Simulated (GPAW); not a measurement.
**Si/Ti(0001): work function by functional and basis**

How far do functional and basis move the work function of Si/Ti(0001)?

Method: GPAW, PAW setups; slab in vacuum, relaxation, in the first sound run; inputs show where later runs differ, in GPAW 26.7.0.

Report form: the programs' logs are mostly left out.

### 1. The starting structure

The cell holds 5 atoms: 4 Ti and 1 Si. Its edges and angles: a = 2.950 Å, b = 2.950 Å, c = 25.306 Å, α = 90.0°, β = 90.0°, γ = 60.0°. Vacuum lies along c.

As a file:

```
Ti Si
1.0
     2.95000    0.00000    0.00000
     1.47500    2.55477    0.00000
     0.00000    0.00000   25.30638
Ti Si
4 1
Direct
  0.66667 0.66667 0.31613
  0.00000 0.00000 0.40868
  0.66667 0.66667 0.50124
  0.00000 0.00000 0.59380
  0.33333 0.33333 0.68387
```

### 2. Relaxation

Forces are removed first; all later runs use this geometry. The lowest 2 atoms are held at bulk positions and keep their forces.

Contents of run.py:

```python
import json
import numpy as np
from ase import Atoms
from ase.constraints import FixAtoms
from ase.optimize import BFGS
from gpaw import GPAW, PW

slab = Atoms(
    ['Ti', 'Ti', 'Ti', 'Ti', 'Si'],
    positions=[
        [2.95000, 1.70318, 8.00000],
        [0.00000, 0.00000, 10.34230],
        [2.95000, 1.70318, 12.68460],
        [0.00000, 0.00000, 15.02690],
        [1.47500, 0.85159, 17.30638]],
    cell=[[2.95, 0.0, 0.0], [1.475, 2.55477, 0.0], [0.0, 0.0, 25.30638]],
    pbc=[True, True, False])

slab.calc = GPAW(mode=PW(400), xc='PBE', kpts={'size': (12, 12, 1), 'gamma': True},
                 occupations={'name': 'fermi-dirac', 'width': 0.1}, nbands='200%',
                 convergence={'density': 1e-05}, maxiter=200,
                 poissonsolver={'dipolelayer': 'xy'},
                 symmetry={'tolerance': 1e-3, 'extra_ids': [1, 1, 0, 0, 0]}, txt='slab.txt')
result = {}
slab.set_constraint(FixAtoms([0, 1]))
path = []
opt = BFGS(slab, maxstep=0.2)
opt.attach(lambda: path.append((slab.get_potential_energy(), slab.positions.tolist(), slab.get_forces().tolist())))
result['relaxed'] = bool(opt.run(fmax=0.03, steps=40))
result['path'] = path
energy = slab.get_potential_energy()
fermi = slab.calc.get_fermi_level()
v = slab.calc.get_electrostatic_potential().mean((0, 1)) - fermi
n = slab.calc.get_pseudo_density().mean((0, 1))
L = slab.cell[2, 2]
z = np.arange(len(v)) * L / len(v)
low, high = slab.positions[:, 2].min(), slab.positions[:, 2].max()
below, above = np.interp([low - 5.8, high + 5.8], z, v)
slopes = [np.interp(x, z, np.gradient(v, z)) for x in (low - 5.8, high + 5.8)]
eps = np.array([[slab.calc.get_eigenvalues(k, s) for k in range(len(slab.calc.get_ibz_k_points()))]
                for s in range(slab.calc.get_number_of_spins())]) - fermi
top, bottom = eps[eps < 0].max(), eps[eps > 0].min()
dipole = slab.get_dipole_moment()[2]
print(f'energy {energy:.4f} eV, Fermi level {fermi:.4f} eV, dipole {dipole:.5f} e A')
print(f'potential 5.8 A off the faces, from the Fermi level: lower {below:.4f} eV, upper {above:.4f} eV')
print(f'slope of the potential there: lower {slopes[0]:.5f}, upper {slopes[1]:.5f} eV/A')
print(f'nearest levels on the mesh: {top:.4f} and {bottom:.4f} eV')
print('magnetic moment', round(slab.get_magnetic_moment(), 3))
result.update(energy=energy, fermi=fermi, dipole=dipole, below=below, above=above, slopes=slopes, edges=[top, bottom],
              z=z.tolist(), v=v.tolist(), n=n.tolist(), positions=slab.positions.tolist(),
              forces=slab.get_forces(apply_constraint=False).tolist(), moments=slab.get_magnetic_moments().tolist())
json.dump(result, open('result.json', 'w'))
```

Run with:

```sh
> OMP_NUM_THREADS=1 OPENBLAS_NUM_THREADS=1 python run.py
```

Wall time 21 min (1 thread of Arm Neoverse V1, shared host); peak memory 0.24 GiB.

Step by step:

| step | energy less that of the first step (eV) | largest force (eV/Å) |
| --- | --- | --- |
| 1 | 0.0000 | 0.3498 |
| 2 | -0.0035 | 0.3312 |
| 3 | -0.0303 | 0.0590 |
| 4 | -0.0303 | 0.0470 |
| 5 | -0.0304 | 0.0439 |
| 6 | -0.0317 | 0.0919 |
| 7 | -0.0320 | 0.0714 |
| 8 | -0.0324 | 0.0520 |
| 9 | -0.0329 | 0.0672 |
| 10 | -0.0332 | 0.0634 |
| 11 | -0.0333 | 0.0346 |
| 12 | -0.0332 | 0.0135 |

The atoms that moved most (Å):

| atom | dx | dy | dz | length |
| --- | --- | --- | --- | --- |
| Si5 | 0.000 | 0.000 | -0.138 | 0.138 |
| Ti3 | 0.000 | 0.000 | 0.042 | 0.042 |
| Ti4 | 0.000 | 0.000 | -0.038 | 0.038 |

The relaxed structure:

```cif
data_structure
_symmetry_space_group_name_H-M 'P 1'
_symmetry_Int_Tables_number 1
_cell_length_a 2.9500
_cell_length_b 2.9500
_cell_length_c 25.3064
_cell_angle_alpha 90.000
_cell_angle_beta 90.000
_cell_angle_gamma 60.000
_cell_volume 190.72
loop_
_atom_site_label
_atom_site_type_symbol
_atom_site_fract_x
_atom_site_fract_y
_atom_site_fract_z
_atom_site_occupancy
Ti1 Ti 0.66667 0.66667 0.31613 1
Ti2 Ti 0.00000 0.00000 0.40868 1
Ti3 Ti 0.66667 0.66667 0.50291 1
Ti4 Ti 0.00000 0.00000 0.59231 1
Si5 Si 0.33333 0.33333 0.67844 1
```

This step gave:

- dipole along the normal: -0.02750 e·Å
- levels nearest the Fermi level on the mesh: -0.009946, 0.001875 eV from the Fermi level
- upper work function: 5.072 eV
- lower work function: 4.413 eV

The electrostatic potential energy of an electron (without an applied field's), less the Fermi level, planar mean by z:

z (Å), electrostatic potential energy of an electron (without an applied field's), less the Fermi level, planar mean (eV) and a bar from the least value:
```
      0.0        4.7 ##############################
      0.5        4.4 #############################
      1.0        4.4 #############################
      1.5        4.4 #############################
      2.0        4.4 #############################
      2.5        4.4 #############################
      3.0        4.4 #############################
      3.5        4.4 #############################
      4.0        4.4 #############################
      4.5        4.4 #############################
      5.0        4.3 #############################
      5.5        4.2 #############################
      6.0        3.8 ############################
      6.5        2.5 ###########################
      7.0       -0.7 #######################
      7.5       -9.4 ############
      8.0      -19.6 
      8.5       -8.9 #############
      9.0       -0.7 #######################
      9.5       -2.1 #####################
     10.0      -13.3 ########
     10.5      -17.9 ##
     11.0       -5.3 #################
     11.5       -0.2 ########################
     12.0       -3.9 ###################
     12.5      -16.4 ####
     13.0      -15.2 #####
     13.5       -3.2 ####################
     14.0       -1.1 ######################
     14.5       -9.1 #############
     15.0      -19.3 
     15.5       -8.8 #############
     16.0       -1.2 ######################
     16.5       -4.2 ###################
     17.0      -15.5 #####
     17.5      -11.6 ##########
     18.0       -0.7 #######################
     18.5        3.5 ############################
     19.0        4.7 ##############################
     19.5        5.0 ##############################
     20.0        5.0 ##############################
     20.5        5.1 ##############################
     21.0        5.1 ##############################
     21.5        5.1 ##############################
     22.0        5.1 ##############################
     22.5        5.1 ##############################
     23.0        5.1 ##############################
     23.5        5.1 ##############################
     24.0        5.1 ##############################
     24.5        5.1 ##############################
     25.0        5.0 ##############################
```

The pseudo valence density, planar mean oscillates, so the rows of the table below give means over windows of 2.32 Å about each position, cut where the curve ends. Its maxima inside the range that stand out by 2 % of the span (Å: e/Å³): 8.0: 1.62, 10.3: 1.62, 12.7: 1.58, 15.0: 1.62, 16.7: 0.273. Its minima: 9.1: 0.195, 11.6: 0.183, 13.9: 0.206, 16.0: 0.222.

Pseudo valence density, planar mean against z; means over each step:

| z (Å) | pseudo valence density, planar mean (e/Å³) |
| --- | --- |
| 1.16 | 0 |
| 3.48 | 1.7e-4 |
| 5.80 | 0.0226 |
| 8.12 | 0.673 |
| 10.44 | 0.682 |
| 12.76 | 0.687 |
| 15.08 | 0.694 |
| 17.40 | 0.207 |
| 19.72 | 0.00880 |
| 22.04 | 1.5e-5 |

The relaxation lowered the energy of the cell by 0.0332 eV (energies extrapolated to zero smearing; the optimiser's log prints free energies). The largest force left on a free atom is 0.014 eV/Å.

### 3. Plane waves, PBE

The work function is the vacuum plateau of the electrostatic potential less the Fermi level; a dipole layer lets the two faces have plateaus of their own.

This step: GPAW, PAW setups; slab in vacuum (GPAW 26.7.0).

run.py: that of step 2 with these lines changed.

```diff
@@ -3,4 +3,2 @@
 from ase import Atoms
-from ase.constraints import FixAtoms
-from ase.optimize import BFGS
 from gpaw import GPAW, PW
@@ -12,5 +10,5 @@
         [0.00000, 0.00000, 10.34230],
-        [2.95000, 1.70318, 12.68460],
-        [0.00000, 0.00000, 15.02690],
-        [1.47500, 0.85159, 17.30638]],
+        [2.95000, 1.70318, 12.72693],
+        [0.00000, -0.00000, 14.98927],
+        [1.47500, 0.85159, 17.16879]],
     cell=[[2.95, 0.0, 0.0], [1.475, 2.55477, 0.0], [0.0, 0.0, 25.30638]],
@@ -22,10 +20,4 @@
                  poissonsolver={'dipolelayer': 'xy'},
-                 symmetry={'tolerance': 1e-3, 'extra_ids': [1, 1, 0, 0, 0]}, txt='slab.txt')
+                 symmetry={'tolerance': 1e-3}, txt='slab.txt')
 result = {}
-slab.set_constraint(FixAtoms([0, 1]))
-path = []
-opt = BFGS(slab, maxstep=0.2)
-opt.attach(lambda: path.append((slab.get_potential_energy(), slab.positions.tolist(), slab.get_forces().tolist())))
-result['relaxed'] = bool(opt.run(fmax=0.03, steps=40))
-result['path'] = path
 energy = slab.get_potential_energy()
```

Wall time 2.2 min (1 thread); peak memory 0.23 GiB.

This step gave:

```yaml
dipole_along_the_normal: -0.02753 e·Å
levels_nearest_the_fermi_level_on_the_mesh: -0.009940, 0.001880 eV from the Fermi level
```

The electrostatic potential energy of an electron (without an applied field's), less the Fermi level, planar mean oscillates, so the rows of the table below give means over windows of 2.32 Å about each position, cut where the curve ends. Its maxima inside the range that stand out by 2 % of the span (Å: eV): 9.2: -0.175, 11.5: -0.165, 13.8: -0.748, 16.1: -0.971. Its minima: 8.0: -19.7, 10.3: -19.5, 12.8: -19.4, 15.0: -19.4, 17.2: -17.1.

The electrostatic potential energy of an electron (without an applied field's), less the Fermi level, planar mean by z; means over each step:

z (Å), electrostatic potential energy of an electron (without an applied field's), less the Fermi level, planar mean (eV) and a bar from the least value:
```
     1.16        4.4 #############################
     3.48        4.4 #############################
     5.80        3.4 ##########################
     8.12       -8.5 
    10.44       -8.3 
    12.76       -8.4 
    15.08       -8.5 
    17.40       -6.5 #####
    19.72        4.9 ##############################
    22.04        5.1 ##############################
    24.36        5.1 ##############################
```

Table of pseudo valence density, planar mean by z:

| z (Å) | pseudo valence density, planar mean (e/Å³) |
| --- | --- |
| 3.5 | 6.8e-5 |
| 4.0 | 2.1e-4 |
| 4.5 | 6.6e-4 |
| 5.0 | 0.00199 |
| 5.5 | 0.00587 |
| 6.0 | 0.0167 |
| 6.5 | 0.0423 |
| 7.0 | 0.118 |
| 7.5 | 0.627 |
| 8.0 | 1.61 |
| 8.5 | 0.643 |
| 9.0 | 0.210 |
| 9.5 | 0.251 |
| 10.0 | 0.988 |
| 10.5 | 1.40 |
| 11.0 | 0.388 |
| 11.5 | 0.185 |
| 12.0 | 0.318 |
| 12.5 | 1.25 |
| 13.0 | 1.15 |
| 13.5 | 0.295 |
| 14.0 | 0.223 |
| 14.5 | 0.666 |
| 15.0 | 1.59 |
| 15.5 | 0.627 |
| 16.0 | 0.227 |
| 16.5 | 0.261 |
| 17.0 | 0.238 |
| 17.5 | 0.249 |
| 18.0 | 0.170 |
| 18.5 | 0.0620 |
| 19.0 | 0.0169 |
| 19.5 | 0.00442 |
| 20.0 | 0.00109 |
| 20.5 | 2.7e-4 |
| 21.0 | 6.9e-5 |

Force by atom:

| atom | x (eV/Å) | y (eV/Å) | z (eV/Å) | size |
| --- | --- | --- | --- | --- |
| Ti1 | 0.000 | 0.000 | 0.574 | 0.574 |
| Ti2 | 0.000 | 0.000 | -0.573 | 0.573 |
| Ti3 | 0.000 | 0.000 | -0.013 | 0.013 |
| Ti4 | 0.000 | 0.000 | 0.012 | 0.012 |
| Si5 | 0.000 | 0.000 | 0.001 | 0.001 |

The potential is flat to 3.2e-4 eV/Å where it is read, so the vacuum is wide enough.

### 4. Self-consistent run: xc = "revPBE"

The same geometry under revPBE, to see how far the functional moves the levels against the vacuum.

run.py: that of step 3 with these lines changed.

```diff
@@ -16,3 +16,3 @@
 
-slab.calc = GPAW(mode=PW(400), xc='PBE', kpts={'size': (12, 12, 1), 'gamma': True},
+slab.calc = GPAW(mode=PW(400), xc='revPBE', kpts={'size': (12, 12, 1), 'gamma': True},
                  occupations={'name': 'fermi-dirac', 'width': 0.1}, nbands='200%',
```

It took 2.4 min on 1 thread; peak memory 0.23 GiB.

This step gave:

```
dipole along the normal                    : -0.02882 e·Å
levels nearest the Fermi level on the mesh : -0.007735, 0.004277 eV from the Fermi level
upper work function                        : 5.003 eV
lower work function                        : 4.313 eV
```

Electrostatic potential energy of an electron (without an applied field's), less the Fermi level, planar mean against z:

| z (Å) | electrostatic potential energy of an electron (without an applied field's), less the Fermi level, planar mean (eV) |
| --- | --- |
| 0.0 | 4.66 |
| 0.5 | 4.31 |
| 1.0 | 4.31 |
| 1.5 | 4.31 |
| 2.0 | 4.31 |
| 2.5 | 4.31 |
| 3.0 | 4.31 |
| 3.5 | 4.31 |
| 4.0 | 4.31 |
| 4.5 | 4.29 |
| 5.0 | 4.24 |
| 5.5 | 4.10 |
| 6.0 | 3.67 |
| 6.5 | 2.44 |
| 7.0 | -0.835 |
| 7.5 | -9.51 |
| 8.0 | -19.7 |
| 8.5 | -8.99 |
| 9.0 | -0.814 |
| 9.5 | -2.19 |
| 10.0 | -13.4 |
| 10.5 | -17.9 |
| 11.0 | -5.36 |
| 11.5 | -0.248 |
| 12.0 | -4.00 |
| 12.5 | -16.5 |
| 13.0 | -15.3 |
| 13.5 | -3.27 |
| 14.0 | -1.20 |
| 14.5 | -9.22 |
| 15.0 | -19.4 |
| 15.5 | -8.84 |
| 16.0 | -1.31 |
| 16.5 | -4.29 |
| 17.0 | -15.6 |
| 17.5 | -11.7 |
| 18.0 | -0.749 |
| 18.5 | 3.45 |
| 19.0 | 4.61 |
| 19.5 | 4.90 |
| 20.0 | 4.98 |
| 20.5 | 5.00 |
| 21.0 | 5.00 |
| 21.5 | 5.00 |
| 22.0 | 5.00 |
| 22.5 | 5.00 |
| 23.0 | 5.00 |
| 23.5 | 5.00 |
| 24.0 | 5.00 |
| 24.5 | 5.00 |
| 25.0 | 4.93 |

The pseudo valence density, planar mean by z:

| z (Å) | pseudo valence density, planar mean (e/Å³) |
| --- | --- |
| 3.5 | 7.0e-5 |
| 4.0 | 2.1e-4 |
| 4.5 | 6.5e-4 |
| 5.0 | 0.00195 |
| 5.5 | 0.00578 |
| 6.0 | 0.0167 |
| 6.5 | 0.0424 |
| 7.0 | 0.118 |
| 7.5 | 0.627 |
| 8.0 | 1.61 |
| 8.5 | 0.643 |
| 9.0 | 0.210 |
| 9.5 | 0.251 |
| 10.0 | 0.988 |
| 10.5 | 1.40 |
| 11.0 | 0.388 |
| 11.5 | 0.186 |
| 12.0 | 0.318 |
| 12.5 | 1.25 |
| 13.0 | 1.15 |
| 13.5 | 0.294 |
| 14.0 | 0.223 |
| 14.5 | 0.666 |
| 15.0 | 1.59 |
| 15.5 | 0.626 |
| 16.0 | 0.227 |
| 16.5 | 0.261 |
| 17.0 | 0.238 |
| 17.5 | 0.248 |
| 18.0 | 0.171 |
| 18.5 | 0.0623 |
| 19.0 | 0.0167 |
| 19.5 | 0.00429 |
| 20.0 | 0.00106 |
| 20.5 | 2.7e-4 |
| 21.0 | 6.9e-5 |

Force by atom:

| atom | x (eV/Å) | y (eV/Å) | z (eV/Å) | size |
| --- | --- | --- | --- | --- |
| Ti1 | 0.000 | 0.000 | 0.461 | 0.461 |
| Ti2 | 0.000 | 0.000 | -0.568 | 0.568 |
| Ti3 | 0.000 | 0.000 | -0.021 | 0.021 |
| Ti4 | 0.000 | 0.000 | 0.037 | 0.037 |
| Si5 | 0.000 | 0.000 | 0.092 | 0.092 |

The upper face's work function is 5.003 eV, against 5.072 eV in the first plane-wave PBE run at this geometry.

### 5. Self-consistent run: xc = "RPBE"

The same geometry under RPBE, to see how far the functional moves the levels against the vacuum.

run.py: that of step 4 with these lines changed.

```diff
@@ -16,3 +16,3 @@
 
-slab.calc = GPAW(mode=PW(400), xc='revPBE', kpts={'size': (12, 12, 1), 'gamma': True},
+slab.calc = GPAW(mode=PW(400), xc='RPBE', kpts={'size': (12, 12, 1), 'gamma': True},
                  occupations={'name': 'fermi-dirac', 'width': 0.1}, nbands='200%',
```

Run time: 2.4 min. Hardware: 1 thread; peak memory 0.23 GiB.

Numbers from this step:

```yaml
dipole_along_the_normal: -0.02927 e·Å
levels_nearest_the_fermi_level_on_the_mesh: -0.006946, 0.005043 eV from the Fermi level
upper_work_function: 5.004 eV
lower_work_function: 4.303 eV
```

The electrostatic potential energy of an electron (without an applied field's), less the Fermi level, planar mean oscillates, so the rows of the table below give means over windows of 2.32 Å about each position, cut where the curve ends. Its maxima inside the range that stand out by 2 % of the span (Å: eV): 9.2: -0.281, 11.5: -0.275, 13.8: -0.857, 16.1: -1.06. Its minima: 8.0: -19.8, 10.3: -19.6, 12.8: -19.5, 15.0: -19.6, 17.2: -17.2.

Table of electrostatic potential energy of an electron (without an applied field's), less the Fermi level, planar mean by z; means over each step:

| z (Å) | electrostatic potential energy of an electron (without an applied field's), less the Fermi level, planar mean (eV) |
| --- | --- |
| 1.16 | 4.33 |
| 3.48 | 4.30 |
| 5.80 | 3.31 |
| 8.12 | -8.63 |
| 10.44 | -8.45 |
| 12.76 | -8.51 |
| 15.08 | -8.62 |
| 17.40 | -6.53 |
| 19.72 | 4.79 |
| 22.04 | 5.00 |
| 24.36 | 4.99 |

The upper face's work function is 5.004 eV, against 5.072 eV in the first plane-wave PBE run at this geometry.

### 6. OptPBE vdW: xc = "optPBE-vdW"

The same geometry under optPBE-vdW, to see how far the functional moves the levels against the vacuum (the van der Waals functionals take revPBE setups).

run.py: that of step 5 with these lines changed.

```diff
@@ -16,3 +16,3 @@
 
-slab.calc = GPAW(mode=PW(400), xc='RPBE', kpts={'size': (12, 12, 1), 'gamma': True},
+slab.calc = GPAW(mode=PW(400), xc='optPBE-vdW', kpts={'size': (12, 12, 1), 'gamma': True},
                  occupations={'name': 'fermi-dirac', 'width': 0.1}, nbands='200%',
```

Run time: 2.6 min. Hardware: 1 thread; peak memory 0.36 GiB.

Numbers from this step:

* dipole along the normal: -0.02789 e·Å
* levels nearest the Fermi level on the mesh: -0.003177, 0.002219 eV from the Fermi level
* upper work function: 5.222 eV
* lower work function: 4.554 eV

The upper face's work function is 5.222 eV, against 5.072 eV in the first plane-wave PBE run at this geometry.

### 7. Self-consistent run: xc = "vdW-DF2"

The same geometry under vdW-DF2, to see how far the functional moves the levels against the vacuum (the van der Waals functionals take revPBE setups).

run.py: that of step 6 with these lines changed.

```diff
@@ -16,3 +16,3 @@
 
-slab.calc = GPAW(mode=PW(400), xc='optPBE-vdW', kpts={'size': (12, 12, 1), 'gamma': True},
+slab.calc = GPAW(mode=PW(400), xc='vdW-DF2', kpts={'size': (12, 12, 1), 'gamma': True},
                  occupations={'name': 'fermi-dirac', 'width': 0.1}, nbands='200%',
```

Run time: 2.7 min. Hardware: 1 thread; peak memory 0.36 GiB.

This step gave:

| Property | Result |
| --- | --- |
| dipole along the normal | -0.02792 e·Å |
| levels nearest the Fermi level on the mesh | -0.01005, 0.002840 eV from the Fermi level |
| upper work function | 5.292 eV |
| lower work function | 4.623 eV |

The upper face's work function is 5.292 eV, against 5.072 eV in the first plane-wave PBE run at this geometry.

### 8. Self-consistent run: xc = "LDA"

The same geometry under LDA, to see how far the functional moves the levels against the vacuum.

run.py: that of step 7 with these lines changed.

```diff
@@ -16,3 +16,3 @@
 
-slab.calc = GPAW(mode=PW(400), xc='vdW-DF2', kpts={'size': (12, 12, 1), 'gamma': True},
+slab.calc = GPAW(mode=PW(400), xc='LDA', kpts={'size': (12, 12, 1), 'gamma': True},
                  occupations={'name': 'fermi-dirac', 'width': 0.1}, nbands='200%',
```

Run time: 2.4 min. Hardware: 1 thread; peak memory 0.23 GiB.

Numbers from this step:

```
dipole along the normal                    : -0.02668 e·Å
levels nearest the Fermi level on the mesh : -0.006680, 0.002513 eV from the Fermi level
upper work function                        : 5.232 eV
lower work function                        : 4.593 eV
```

The electrostatic potential energy of an electron (without an applied field's), less the Fermi level, planar mean oscillates, so the rows of the table below give means over windows of 2.32 Å about each position, cut where the curve ends. Its maxima inside the range that stand out by 2 % of the span (Å: eV): 9.2: 0.119, 11.5: 0.138, 13.8: -0.441, 16.1: -0.733. Its minima: 8.0: -19.4, 10.3: -19.2, 12.8: -19.1, 15.0: -19.1, 17.2: -16.9.

Table of electrostatic potential energy of an electron (without an applied field's), less the Fermi level, planar mean by z; means over each step:

z (Å), electrostatic potential energy of an electron (without an applied field's), less the Fermi level, planar mean (eV) and a bar from the least value:
```
     1.16        4.6 #############################
     3.48        4.6 #############################
     5.80        3.6 ##########################
     8.12       -8.2 
    10.44       -8.0 
    12.76       -8.1 
    15.08       -8.2 
    17.40       -6.3 ####
    19.72        5.0 ##############################
    22.04        5.2 ##############################
    24.36        5.2 ##############################
```

The upper face's work function is 5.232 eV, against 5.072 eV in the first plane-wave PBE run at this geometry.

[end of part 1 of 2]

[Logs are printed without paths, hosts, clocks, repeated set-up lines and the standing remarks that a program may print on its own settings, such as how far it seeks lower states.]

[Hosts, paths, dates, database ids (printed as entryN), source tags and the programs' standing remarks are cut or masked in the printed files.]
